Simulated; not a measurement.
**Stack of 1T-CaBr2 under Bi2Te2S quintuple layer, shifted by a third of the diagonal in a perpendicular field**

Wanted: the out-of-plane response of the stack of 1T-CaBr2 under Bi2Te2S quintuple layer, shifted by a third of the diagonal. A positive field points along +c.

Calculated with an electronic-structure code; plane-wave DFT, PBE-D3(BJ), built-in PAW, in the first sound run; inputs show where later runs differ.

Report form: the programs' logs are mostly left out.

## Step 1: The starting structure

The cell holds 8 atoms: 2 Br, 1 Ca, 2 Te, 2 Bi and 1 S. Cell: a = 4.260 Å, b = 4.260 Å, c = 57.974 Å, α = 90.0°, β = 90.0°, γ = 120.0°. Regions: layer 1: 1T-CaBr2, 3 atoms (2 Br and 1 Ca); layer 2: Bi2Te2S quintuple layer, 5 atoms (2 Te, 2 Bi and 1 S). Vacuum lies along c.

## Step 2: Relaxation

The starting cell is a guess, so the in-plane lattice and the atoms are relaxed first, with the slab cut off from its images along the normal.

File input.yaml:

```yaml
crystal:
  lattice:
    - [4.26, 0.0, 0.0]
    - [-2.13, 3.6892682201, 0.0]
    - [0.0, 0.0, 57.973925043]
  atoms:
    - { symbol: Br, position: [0.6666666667, 0.3333333333, 0.3837932309] }
    - { symbol: Ca, position: [0.0, 0.0, 0.409873275] }
    - { symbol: Br, position: [0.3333333333, 0.6666666667, 0.4359533191] }
    - { symbol: Te, position: [0.6666666667, 0.3333333333, 0.4920130045] }
    - { symbol: Bi, position: [0.0, 0.0, 0.5204740756] }
    - { symbol: S, position: [0.3333333333, 0.6666666667, 0.5541098868] }
    - { symbol: Bi, position: [0.6666666667, 0.3333333333, 0.5877456981] }
    - { symbol: Te, position: [0.0, 0.0, 0.6162067691] }
  periodic: [true, true, false]
kpoints:
  mp_grid: { grid: [12, 12, 1] }
hamiltonian:
  xc: pbe
  dispersion: d3bj
scf:
  occupations: { method: fermi_dirac, width: 0.05 }
  convergence: { dr2_threshold: 1.0e-09 }
relax:
  f_tol: 0.004
  max_steps: 90
  cell: {}
output:
  write_potential: true
  write_density: true
  volumetric_format: npy
```

Command:

```sh
dft run input.yaml --threads 4 --pin off --max-ram 12288MiB --backend cpu --events-out ev --progress --plain --runs-dir out
```

Elapsed: 4.8 min, on 4 threads of Arm Neoverse V1, shared host; peak memory 1.9 GiB; 19 min of CPU time.

Step by step:

| step | energy less that of the first step (eV) | largest force component (eV/Å) | volume (Å³) |
| --- | --- | --- | --- |
| 1 | 0.0000 | 1.6890 | 911.13 |
| 2 | -0.2257 | 0.7489 | 906.92 |
| 3 | -0.3181 | 0.0684 | 907.16 |
| 4 | -0.3217 | 0.0661 | 899.04 |
| 5 | -0.3238 | 0.0157 | 898.37 |
| 6 | -0.3240 | 0.0067 | 897.18 |
| 7 | -0.3240 | 0.0005 | 896.58 |
| 8* | -0.3235 | 0.0005 | 896.58 |

Relaxation steps marked * repeat the geometry before them on a plane-wave basis chosen anew for their cell, so energy and pressure can jump there.

The run keeps the 6 symmetry operations that it works with, so distortions that break them were not tested.

| cell as run | before | after | change |
| --- | --- | --- | --- |
| a (Å) | 4.260 | 4.226 | -0.8 % |
| b (Å) | 4.260 | 4.226 | -0.8 % |

The atoms that moved most (Å, along periodic axes as changes of fractional coordinates times the final cell, across vacuum about the mean position):

| atom | dx | dy | dz | length |
| --- | --- | --- | --- | --- |
| Bi7 | 0.000 | 0.000 | -0.260 | 0.260 |
| Bi5 | 0.000 | 0.000 | 0.176 | 0.176 |
| Br3 | 0.000 | 0.000 | 0.122 | 0.122 |
| Te8 | 0.000 | 0.000 | -0.111 | 0.111 |
| Ca2 | 0.000 | 0.000 | 0.071 | 0.071 |
| S6 | 0.000 | 0.000 | -0.042 | 0.042 |
| Te4 | 0.000 | 0.000 | 0.032 | 0.032 |
| Br1 | 0.000 | 0.000 | 0.011 | 0.011 |

The lattice constant a goes from 4.260 to 4.226 Å.

## Step 3: Atoms held, field 0, start network

A sawtooth potential applies the field, turning back in the middle of the vacuum. With the dipole correction the typed value is the field outside the slab. The induced dipole is small, so the SCF threshold is tight.

The cell differs from the one that the last finished run ended in (c 57.974 → 31.352 Å).

File input.yaml:

```yaml
crystal:
  lattice:
    - [4.2258395112, 0.0, 0.0]
    - [-2.1129197556, 3.659684369, 0.0]
    - [0.0, 0.0, 31.3520872365]
  atoms:
    - { symbol: Br, position: [0.6666666667, 0.3333333333, 0.2870622275] }
    - { symbol: Ca, position: [0.0, 0.0, 0.3372013264] }
    - { symbol: Br, position: [0.3333333333, 0.6666666667, 0.3870564048] }
    - { symbol: Te, position: [0.6666666667, 0.3333333333, 0.4878272593] }
    - { symbol: Bi, position: [0.0, 0.0, 0.5450608359] }
    - { symbol: S, position: [0.3333333333, 0.6666666667, 0.6002955513] }
    - { symbol: Bi, position: [0.6666666667, 0.3333333333, 0.6555604415] }
    - { symbol: Te, position: [0.0, 0.0, 0.7129377725] }
kpoints:
  mp_grid: { grid: [12, 12, 1] }
  band_path:
    path: [[0, 0, 0], [0.5, 0, 0], [0.33333333, 0.33333333, 0], [0, 0, 0]]
    npoints: 16
hamiltonian:
  xc: pbe
  dispersion: d3bj
scf:
  occupations: { method: fermi_dirac, width: 0.02585 }
  convergence: { dr2_threshold: 1.0e-10 }
efield:
  axis: 3
  dipole_correction: true
  ramp_position: 0.97
  ramp_width: 0.06
  amplitude: 0
output:
  dos: { projected: true, e_range: [-6, 5] }
  bader: true
  write_potential: true
  write_density: true
  volumetric_format: npy
  elf: true
```

The job ended after 53 s (4 threads; peak memory 1.5 GiB; 3.5 min of CPU time).

Numbers from this step:

| Item | Value |
| --- | --- |
| gap on the k-mesh | 1.001 eV |
| dipole along the normal | -0.009073 e·Å |
| gap along the path | 0.9997 eV |
| smallest direct gap along the path | 1.269 eV |
| step between the vacuum levels | 0.1062 eV |
| ionisation energy, upper face | 5.396 eV |
| electron affinity, upper face | 4.397 eV |
| ionisation energy, lower face | 5.290 eV |
| gap, the smaller of path and mesh | 0.9997 eV |

Running mean over a fixed 2.8 Å (it still follows the layers) of the planar mean; the ramp of the sawtooth is left out. The electron's electrostatic potential energy less the Fermi level by z:

| z (Å) | electron's electrostatic potential energy less the Fermi level (eV) |
| --- | --- |
| 4 | 4.77 |
| 5 | 4.76 |
| 6 | 4.74 |
| 7 | 4.16 |
| 8 | 0.332 |
| 9 | -3.04 |
| 10 | -5.65 |
| 11 | -5.60 |
| 12 | -3.69 |
| 13 | -0.662 |
| 14 | 1.74 |
| 15 | 0.174 |
| 16 | -4.21 |
| 17 | -5.79 |
| 18 | -5.52 |
| 19 | -3.62 |
| 20 | -5.85 |
| 21 | -5.45 |
| 22 | -2.62 |
| 23 | 1.32 |
| 24 | 3.22 |
| 25 | 4.70 |
| 26 | 4.86 |
| 27 | 4.87 |
| 28 | 4.87 |

The density of states has structure finer than the step of the table below, so its rows give means over 0.2 eV, whole bins alone (the curve runs from -6 to 2.46 eV). Peaks (eV: height): -4.46: 13.3, -4.32: 15.7, -3.57: 22.3, -3.41: 17.2, -3.24: 16.4, -1.62: 11.5, -1.42: 13.7.

Density of states against energy, zero at the Fermi level of the run, which the smearing sets inside the gap; means over each step:

| energy (eV) | density of states (states/eV a cell) |
| --- | --- |
| -5.4 | 0 |
| -5.2 | 1.35 |
| -5.0 | 1.90 |
| -4.8 | 3.97 |
| -4.6 | 7.11 |
| -4.4 | 8.92 |
| -4.2 | 6.19 |
| -4.0 | 5.14 |
| -3.8 | 8.98 |
| -3.6 | 14.9 |
| -3.4 | 11.7 |
| -3.2 | 11.9 |
| -3.0 | 8.06 |
| -2.8 | 4.91 |
| -2.6 | 4.46 |
| -2.4 | 5.31 |
| -2.2 | 4.01 |
| -2.0 | 2.67 |
| -1.8 | 3.52 |
| -1.6 | 6.55 |
| -1.4 | 7.14 |
| -1.2 | 5.96 |
| -1.0 | 4.71 |
| -0.8 | 5.49 |
| -0.6 | 2.77 |
| -0.4 | 0 |
| -0.2 | 0 |
| 0.0 | 0 |
| 0.2 | 0 |
| 0.4 | 0.00122 |
| 0.6 | 0.0653 |
| 0.8 | 0.183 |
| 1.0 | 0.757 |
| 1.2 | 2.22 |
| 1.4 | 3.27 |
| 1.6 | 5.66 |
| 1.8 | 4.46 |
| 2.0 | 4.08 |
| 2.2 | 5.13 |

Projected DOS per atom over height of the atomic layer and energy from the Fermi level. Layers: Br Ca Br Te Bi S Bi Te from below.

Values in states/eV, 22 rows by 8 columns, each cell a mean:
```
0.01 0.04 0.02 0.85 1.42 0.15 1.33 0.84
0.00 0.01 0.01 0.77 1.27 0.12 1.25 0.78
0.00 0.01 0.01 0.75 1.15 0.20 1.17 0.76
0.00 0.00 0.00 0.28 0.41 0.10 0.42 0.28
0.00 0.00 0.00 0.02 0.04 0.01 0.04 0.02
0.00 0.00 0.00 0.00 0.00 0.00 0.00 0.00
0.00 0.00 0.00 0.00 0.00 0.00 0.00 0.00
0.00 0.00 0.00 0.15 0.03 0.10 0.03 0.15
0.00 0.00 0.02 1.53 0.33 1.37 0.36 1.59
0.01 0.00 0.05 1.86 0.39 1.53 0.38 1.79
0.01 0.00 0.09 1.81 0.33 1.52 0.31 1.72
0.01 0.00 0.06 0.88 0.43 0.18 0.42 0.95
0.04 0.00 0.15 1.23 0.77 0.53 0.76 1.38
0.41 0.00 0.49 0.73 0.60 0.97 0.59 0.92
3.57 0.02 2.61 0.73 0.70 1.20 0.68 0.82
5.26 0.05 4.52 0.69 0.71 1.42 0.80 0.69
1.83 0.04 2.02 0.50 0.60 1.18 0.59 0.35
2.24 0.17 2.71 0.32 0.41 0.75 0.43 0.23
1.50 0.45 2.06 0.31 0.45 0.65 0.40 0.19
0.01 0.01 0.05 0.23 0.42 0.57 0.39 0.18
0.00 0.00 0.00 0.02 0.03 0.04 0.03 0.01
0.00 0.00 0.00 0.00 0.00 0.00 0.00 0.00
```
Columns: height of the atomic layer (Å) from 9 to 22.4 (not evenly spaced); rows upwards: energy from the Fermi level (eV) from -5.96 to 2.41.

Electronic bands along the path, in eV, zero at the Fermi level of the run, which the smearing sets inside the gap:

| point | band 43 | band 44 | band 45 | band 46 | band 47 | band 48 | band 49 | band 50 |
| --- | --- | --- | --- | --- | --- | --- | --- | --- |
| Γ | -1.07 | -0.87 | -0.79 | -0.79 | 0.48 | 1.31 | 1.31 | 2.08 |
| halfway | -1.72 | -1.59 | -1.04 | -0.65 | 1.01 | 1.95 | 2.42 | 2.48 |
| M | -2.23 | -1.60 | -1.25 | -1.22 | 1.25 | 2.05 | 2.07 | 2.13 |
| halfway | -2.49 | -1.60 | -1.41 | -0.88 | 1.79 | 1.87 | 2.34 | 2.54 |
| K | -2.66 | -1.89 | -1.03 | -1.03 | 1.48 | 2.59 | 2.60 | 3.15 |
| halfway | -1.86 | -1.42 | -0.89 | -0.85 | 1.63 | 1.76 | 2.21 | 2.74 |
| Γ | -1.07 | -0.87 | -0.79 | -0.79 | 0.48 | 1.31 | 1.31 | 2.08 |

Valence density in the ca plane at fractional y = 0.333, with atoms of Br and Te and Bi within 0.2 Å of it. It is the smooth field of the valence electrons, not physical close to the nuclei.

Ten steps, logarithmic in the rise over the least value, from '0' (0 e/Å³) to '9' (14 e/Å³), each cell a mean:
```
00000001222210000110000012232211110111122322
00000013444321000000000124554221000001235653
00000024444431000000001236896321000001257875
00000124423431000000001247997421000001368886
00000024444431000000000236886321000001257775
00000012344321000000000123443211000001235543
00000001222210001110000012222211111111112222
00000000011100111111100001111111111111111111
00000000000001112222100000001112222222110011
00000000000001112221100000001112222222110011
00000000111100111111000001111111111111111111
```
Columns run along c (16.0 Å, from fractional 0.18 to 0.69 of the cell), rows up along a (4.2 Å). Atoms in or near the plane, at fractional coordinates: Br at (0.29, 0.67), Te at (0.49, 0.67), Bi at (0.66, 0.67).

Electrostatic potential energy in the ca plane at fractional y = 0.333, with atoms of Br and Te and Bi within 0.2 Å of it. With pseudopotentials it is smooth inside the atoms' cores, unlike the true potential.

Ten even steps from '0' (-34 eV) to '9' (6 eV), each cell a mean:
```
88889999999998767888899999987667889999999999
89999999999985454589999999862003689999999999
58999999999965999468999999730000489999999999
48999999999866999568999999720000279999999999
68999999999965898478999999740000489999999999
89999999999986444689999999873114789999999999
88889999999998777888889999987777899999999999
88888889999999999988888999999889988899999999
88788888999999999987778899999999987889999999
88788888999999999987778899999999987889999999
88888899999999999988888999998888888899999999
```
Columns run along c (16.0 Å, from fractional 0.32 to 0.83 of the cell; values clipped at the 3rd and 97th percentile), rows up along a (4.2 Å). Atoms in or near the plane, at fractional coordinates: Te at (0.49, 0.67), Bi at (0.66, 0.67).

ELF in the ca plane at fractional y = 0.333, with atoms of Br and Te and Bi within 0.2 Å of it. It is the smooth field of the valence electrons, not physical close to the nuclei.

Ten even steps from '0' (0.00) to '9' (0.85), each cell a mean:
```
62001454200378777753211122223444455554210000
96200111001687545664210011245444333221000000
98410000003885101465200001453114421100000000
98510000004874000455300002452223421000000000
98410000003885202465200001454224421100000000
96200121001687655664210011245544333321000000
52002455310268777753211233223443456654310000
10003788630024555433322356421223577777531000
00013899851000112233333467641113677788642100
00013799851001122233333467631113677788642100
10003788620025665433322355421223567776531000
```
Columns run along c (16.0 Å, from fractional 0.32 to 0.83 of the cell), rows up along a (4.2 Å). Atoms in or near the plane, at fractional coordinates: Te at (0.49, 0.67), Bi at (0.66, 0.67).

The gap is 1.00 eV, with the valence edge 5.40 eV and the conduction edge 4.40 eV under the upper vacuum level. Spin-orbit coupling, left out in this run, matters for the bands of elements this heavy.

## Step 4: Single point, field 0.03 V/Å

input.yaml: that of step 3 with these lines changed.

```diff
@@ -30,6 +30,4 @@
   ramp_width: 0.06
-  amplitude: 0
+  amplitude: 0.03
 output:
-  dos: { projected: true, e_range: [-6, 5] }
-  bader: true
   write_potential: true
@@ -37,2 +35 @@
   volumetric_format: npy
-  elf: true
```

The job ended after 44 s (4 threads; peak memory 1.3 GiB; 2.9 min of CPU time).

The dipole is 0.0258 e·Å, 0.0348 e·Å from its value without field, and the gap 1.000 eV.

## Step 5: Single point, field -0.03 V/Å

input.yaml: that of step 4 with these lines changed.

```diff
@@ -30,3 +30,3 @@
   ramp_width: 0.06
-  amplitude: 0.03
+  amplitude: -0.03
 output:
```

Wall time 44 s (4 threads); peak memory 1.3 GiB.

The dipole is -0.0439 e·Å, -0.0349 e·Å from its value without field, and the gap 1.000 eV.

## Step 6: Single point, field 0.15 V/Å

input.yaml: that of step 5 with these lines changed.

```diff
@@ -28,5 +28,5 @@
   dipole_correction: true
-  ramp_position: 0.97
-  ramp_width: 0.06
-  amplitude: -0.03
+  ramp_position: 0.9707
+  ramp_width: 0.0644
+  amplitude: 0.15
 output:
```

Run time: 46 s. Hardware: 4 threads; peak memory 1.3 GiB; 3 min of CPU time.

The dipole is 0.165 e·Å, 0.174 e·Å from its value without field, and the gap 0.999 eV.

## Step 7: Atoms held, field 0.25 V/Å

input.yaml: that of step 6 with these lines changed.

```diff
@@ -30,3 +30,3 @@
   ramp_width: 0.0644
-  amplitude: 0.15
+  amplitude: 0.25
 output:
```

Wall time 47 s (4 threads); peak memory 1.3 GiB.

The dipole is 0.281 e·Å, 0.290 e·Å from its value without field, and the gap 0.998 eV.

## Step 8: Single point, field -0.25 V/Å

input.yaml: that of step 7 with these lines changed.

```diff
@@ -30,4 +30,6 @@
   ramp_width: 0.0644
-  amplitude: 0.25
+  amplitude: -0.25
 output:
+  dos: { projected: true, e_range: [-6, 5] }
+  bader: true
   write_potential: true
@@ -35 +37,2 @@
   volumetric_format: npy
+  elf: true
```

The job ended after 57 s (4 threads; peak memory 1.5 GiB).

The dipole is -0.300 e·Å, -0.291 e·Å from its value without field, and the gap 0.998 eV.

## Step 9: Response, atoms held

This step: plane-wave DFT, PBE-D3(BJ), built-in PAW; response to a field along the normal, atoms held.

The dipoles give the slope, and the difference of two potentials shows where the field is screened.

This step gave:

```yaml
equivalent_conductor_thickness_p_eps_0ae: 13.59 Å
distance_between_the_outer_atoms: 13.35 Å
```

Dipole of the cell against applied field:

| applied field (V/Å) | dipole of the cell (e·Å) |
| --- | --- |
| -0.250 | -0.300 |
| -0.030 | -0.0439 |
| 0.000 | -0.00907 |
| 0.030 | 0.0258 |
| 0.150 | 0.165 |
| 0.250 | 0.281 |

Local field over the applied field, running mean. From the potentials at -0.03 and 0.03 V/Å; running mean over 2.5 Å. Local field over applied field against z:

z (Å), local field over applied field and a bar:
```
      4.5      0.999 ##############################
      5.0      0.998 ##############################
      5.5      0.993 ##############################
      6.0      0.978 #############################
      6.5      0.938 ############################
      7.0      0.849 #########################
      7.5      0.709 #####################
      8.0      0.551 ################
      8.5      0.401 ############
      9.0      0.294 ########
      9.5      0.250 #######
     10.0      0.249 #######
     10.5      0.251 #######
     11.0      0.250 #######
     11.5      0.245 #######
     12.0      0.260 #######
     12.5      0.310 #########
     13.0      0.365 ###########
     13.5      0.384 ###########
     14.0      0.358 ##########
     14.5      0.281 ########
     15.0      0.170 #####
     15.5      0.074 ##
     16.0      0.026 
     16.5      0.017 
     17.0      0.024 
     17.5      0.037 #
     18.0      0.050 #
     18.5      0.055 #
     19.0      0.055 #
     19.5      0.053 #
     20.0      0.042 #
     20.5      0.027 
     21.0      0.017 
     21.5      0.019 
     22.0      0.051 #
     22.5      0.142 ####
     23.0      0.291 ########
     23.5      0.466 ##############
     24.0      0.642 ###################
     24.5      0.798 ########################
     25.0      0.905 ###########################
     25.5      0.961 #############################
     26.0      0.986 ##############################
     26.5      0.995 ##############################
     27.0      0.998 ##############################
```

Electrons, planar mean, per unit field. Induced electron density against z:

z (Å), induced electron density (e/Å³ per V/Å) and a bar from the least value:
```
      4.5    0.00000 ###############
      5.0    0.00001 ###############
      5.5    0.00003 ###############
      6.0    0.00009 ###############
      6.5    0.00029 ################
      7.0    0.00084 ###################
      7.5    0.00206 ########################
      8.0    0.00337 ##############################
      8.5    0.00205 ########################
      9.0    0.00053 #################
      9.5   -0.00046 #############
     10.0   -0.00128 #########
     10.5   -0.00015 ##############
     11.0    0.00103 ####################
     11.5    0.00087 ###################
     12.0   -0.00022 ##############
     12.5   -0.00130 #########
     13.0   -0.00230 #####
     13.5   -0.00047 #############
     14.0    0.00194 ########################
     14.5    0.00230 #########################
     15.0    0.00136 #####################
     15.5    0.00052 #################
     16.0    0.00029 ################
     16.5   -0.00035 #############
     17.0   -0.00056 ############
     17.5   -0.00005 ###############
     18.0    0.00005 ###############
     18.5    0.00007 ###############
     19.0   -0.00006 ###############
     19.5   -0.00007 ###############
     20.0   -0.00003 ###############
     20.5    0.00041 #################
     21.0    0.00057 #################
     21.5   -0.00015 ##############
     22.0   -0.00040 #############
     22.5   -0.00109 ##########
     23.0   -0.00201 ######
     23.5   -0.00334 
     24.0   -0.00242 ####
     24.5   -0.00118 ##########
     25.0   -0.00049 #############
     25.5   -0.00019 ##############
     26.0   -0.00007 ###############
     26.5   -0.00002 ###############
     27.0   -0.00001 ###############
```

The smaller of the gaps on the path and on the k-mesh, counted as 0 under 0.03 eV. The gap stays at 0.999 eV for applied field from -0.25 to 0.25 V/Å.

By hand: between -0.03 and 0.03 V/Å the dipole changes by 0.06970 e·Å, a slope of 1.162 e·Å²/V. A perfect conductor of thickness t has p = ε₀AEt, so t = 180.95 × 1.162 / 15.465 = 13.59 Å (e/ε₀ = 180.95 V·Å, A in Å²).

The induced dipole is that of a conductor 13.59 Å thick.

[end of part 1 of 2]

[Logs are printed without paths, hosts, clocks, repeated set-up lines and the standing remarks that a program may print on its own settings, such as how far it seeks lower states.]

[Hosts, paths, dates, database ids (printed as entryN), source tags and the programs' standing remarks are cut or masked in the printed files.]

[Maps of the electrostatic potential energy from the program leave out the sawtooth potential of an applied field or a dipole correction, so their vacuum need not be flat; planar profiles and work functions include it.]
